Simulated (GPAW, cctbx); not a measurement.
## By hand: from a DFT structure factor to an extinction distance in FeI2

FeI2, P-3m1 (no. 164), a = 4.0509 Å, b = 4.0509 Å, c = 7.6010 Å, α = 90.00°, β = 90.00°, γ = 120.00°.

| atom | mult. | x | y | z |
| --- | --- | --- | --- | --- |
| I1 | 2 | 1/3 | 2/3 | 0.2110 |
| Fe1 | 1 | 0 | 0 | 0 |

The structure was built from the CdI2 structure type, with a starting volume within about 10 % of a database entry's, and then relaxed; it need not be the stable form.

A DFT run (GPAW, PBE, 450 eV, 5×5×3 k-points (along the axes of the calculation cell), Fermi–Dirac width 0.05 eV, spin-polarised) gives the static X-ray structure factor of 001 as 49.784 e for the conventional cell; superposed free atoms give 49.716 e. **Problem.** Find the Fourier component V of the crystal potential and the two-beam extinction distance at 80 kV in both cases, then the holographic phase shift per nanometre.

### 1. Geometry

The cell volume is Ω = 108.02 Å³ and d(001) = 7.6010 Å, so g = 1/d = 0.1316 Å⁻¹.

### 2. The nuclei

Electrons feel nuclei as well as electrons, so the nuclear charges are summed with the same phases.

Phase sums Σ exp(2πi h·x), turned so that the total is real and positive: I +0.485, Fe +1.000. Then F_Z = 53 × (+0.485) + 26 × (+1.000) = 51.71 e. The electron term has the same sign for this reflection.

### 3. Mott–Bethe

Poisson's equation, term by term, gives V = (e/4πε₀)(F_Z − F)/(πΩg²), with e/4πε₀ = 14.3996 V Å.

The prefactor is 14.3996 × 7.6010²/(π × 108.02) = 2.45157 V per electron. Free atoms: (51.71 − 49.716) × 2.45157 = 4.900 V. Crystal: (51.71 − 49.784) × 2.45157 = 4.734 V. F changes by +0.14 % and V by -3.4 %: the same 0.07 e is measured against F_Z − F = 2.0 e in place of F = 49.7 e.

### 4. Extinction distance

In the two-beam case ξ = 1/(λU) with U = 2γm₀eV/h², that is ξ = 150.41 V Å²/(γλV).

At 80 kV, λ = 0.04176 Å and γ = 1.1566. Free atoms: ξ = 636 Å. Crystal: ξ = 658 Å. The thickness fringes go as sin²(πt/ξ), so the two patterns slip by a quarter of a period when t|1/ξ₁ − 1/ξ₀| = 1/4, at t ≈ 467 nm. Thermal motion, absorption and many-beam coupling, left out here, change a real pattern.

### 5. Phase shift

A slab run (normal [001], unrelaxed) gives a mean inner potential of 12.33 V; free atoms give 12.68 V. The phase shift is φ = C_E V₀ t, with C_E = (2π/λE)(E + m₀c²)/(E + 2m₀c²).

C_E = 10.087 × 10⁻³ rad/(V nm). The shift is 0.1243 rad/nm in the crystal and 0.1279 rad/nm for free atoms. A sample 50 nm thick gives φ = 6.22 rad; read with the free-atom value it would seem 48.6 nm thick.

### 6. Answer

V(001) is 4.73 V against 4.90 V, and ξ is 658 against 636 Å. The phase shift is 0.124 rad/nm, and free atoms would misjudge a thickness by -3 %. Limits: static atoms, two beams; a ferromagnetic start is the only order tried, and the real ground state may be antiferromagnetic or insulating.

Measured cost of this study's runs, whether or not they are used above (FeI2), on shared hosts:

| program | run | level | atoms | k-mesh | cutoff | hardware | wall time |
| --- | --- | --- | --- | --- | --- | --- | --- |
| GPAW | relaxation | PBE, spin-polarised | 3 | 4×4×2 | 570 eV | 1 thread of Intel Xeon at 2.80GHz (Skylake/Cascade Lake) | 12 min |
| GPAW | SCF and density | PBE, spin-polarised | 3 | 5×5×3 | 450 eV | 1 thread of Intel Xeon at 2.80GHz (Skylake/Cascade Lake) | 54 s |
| cctbx | structure factors | – | – | – | – | 1 thread of Intel Xeon at 2.80GHz (Skylake/Cascade Lake) | 2 s |
| GPAW | slab of the crystal | PBE, spin-polarised | – | 4×3×1 | 450 eV | 4 MPI ranks of Arm Neoverse V1 | 3 min |

Each time is that of one step. Some steps read the files of earlier runs, which need not all be listed here.
